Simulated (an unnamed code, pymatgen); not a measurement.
## An unknown phase: cell and symmetry from its lines

The list is the powder pattern of one crystalline phase, taken with Cu Kα (mean) X-rays, λ = 1.54184 Å. Its formula is Sn4B2CN.

The pattern is calculated, not measured: kinematic powder X-ray diffraction, neutral independent atoms without anomalous dispersion, Lorentz-polarisation factor of an unpolarised beam without monochromator (pymatgen; isotropic B of 0.88 Å² (Sn), 2.17 Å² (N), 1.86 Å² (C) and 2.14 Å² (B)). The library's third form-factor coefficient of Sn was corrected from 2.118 to 2.78. In this Laue class inequivalent planes fall at the same angle; a line is named by one strong member, which may differ between radiations. Listed are lines of intensity 0.1 or more between 0° and 60°.

2θ in degrees (relative intensity): 14.793 (2.5), 22.268 (0.2), 29.840 (48), 30.279 (37), 31.208 (100), 33.857 (0.2), 37.548 (0.1), 37.908 (90), 43.030 (35), 45.437 (0.7), 48.972 (22), 53.560 (0.1), 53.791 (34), 55.579 (1.3), 56.111 (0.3)

Find the lattice, the cell and the symmetry.

A cell with hexagonal axes accounts for every line: 1/d² = 4(h² + hk + k²)/(3a²) + l²/c². Least squares over the listed lines gives 4/(3a²) = 0.114772 and 1/c² = 0.006971 Å⁻².

```
2θ (°)  1/d² obs  hkl  1/d² calc
14.793   0.02789  002    0.02788
22.268   0.06274  003    0.06274
29.840   0.11154  004    0.11154
30.279   0.11477  100    0.11477
31.208   0.12174  101    0.12174
33.857   0.14266  102    0.14266
37.548   0.17428  005    0.17428
37.908   0.17752  103    0.17751
43.030   0.22631  104    0.22631
45.437   0.25097  006    0.25096
48.972   0.28905  105    0.28905
53.560   0.34158  007    0.34159
53.791   0.34432  110    0.34432
55.579   0.36574  106    0.36574
56.111   0.37220  112    0.37220
```

Cell: a = 3.4084 Å, c = 11.9769 Å; volume 120.5 Å³.

In the true structure no condition holds for general hkl: the lattice is primitive. The space group sets no further condition on zones or rows. Absences alone leave P3, P-3, P312, P321, P3m1, P31m, P-31m, P-3m1, P6, P-6, P6/m, P622, P6mm, P-6m2, P-62m and P6/mmm; intensities must choose among them.

In the model, 1 formula unit of Sn4B2CN fills the cell, 15.1 Å³ a site, density 7.20 g/cm³.

Structure used (Sn4B2CN, P-3m1 (no. 164)):

```
site  atom    x    y       z
  2d    Sn  2/3  1/3  0.1164
  2d    Sn  1/3  2/3  0.6224
  1b     N    0    0     1/2
  1a     C    0    0       0
  2d     B  1/3  2/3  0.2515
```

The structure is made up (other elements in a known structure type) and was relaxed with DFT (PBE) in that symmetry; it need not be stable.

Measured cost of the runs behind these results (Sn4B2CN), all on 4 threads of Intel Xeon Platinum 8559C (Emerald Rapids), shared host:

| program | run | level | atoms | k-mesh | cutoff | wall time |
| --- | --- | --- | --- | --- | --- | --- |
| pymatgen | X-ray powder pattern | – | – | – | – | 1.4 s |
| unnamed code | cell relaxation | PBE | 8 | 10×10×2 | 420 eV | 29 s |

[Logs are printed without paths, hosts, clocks, repeated set-up lines and the standing remarks that a program may print on its own settings, such as how far it seeks lower states.]

[A formula made up here can match a known compound.]
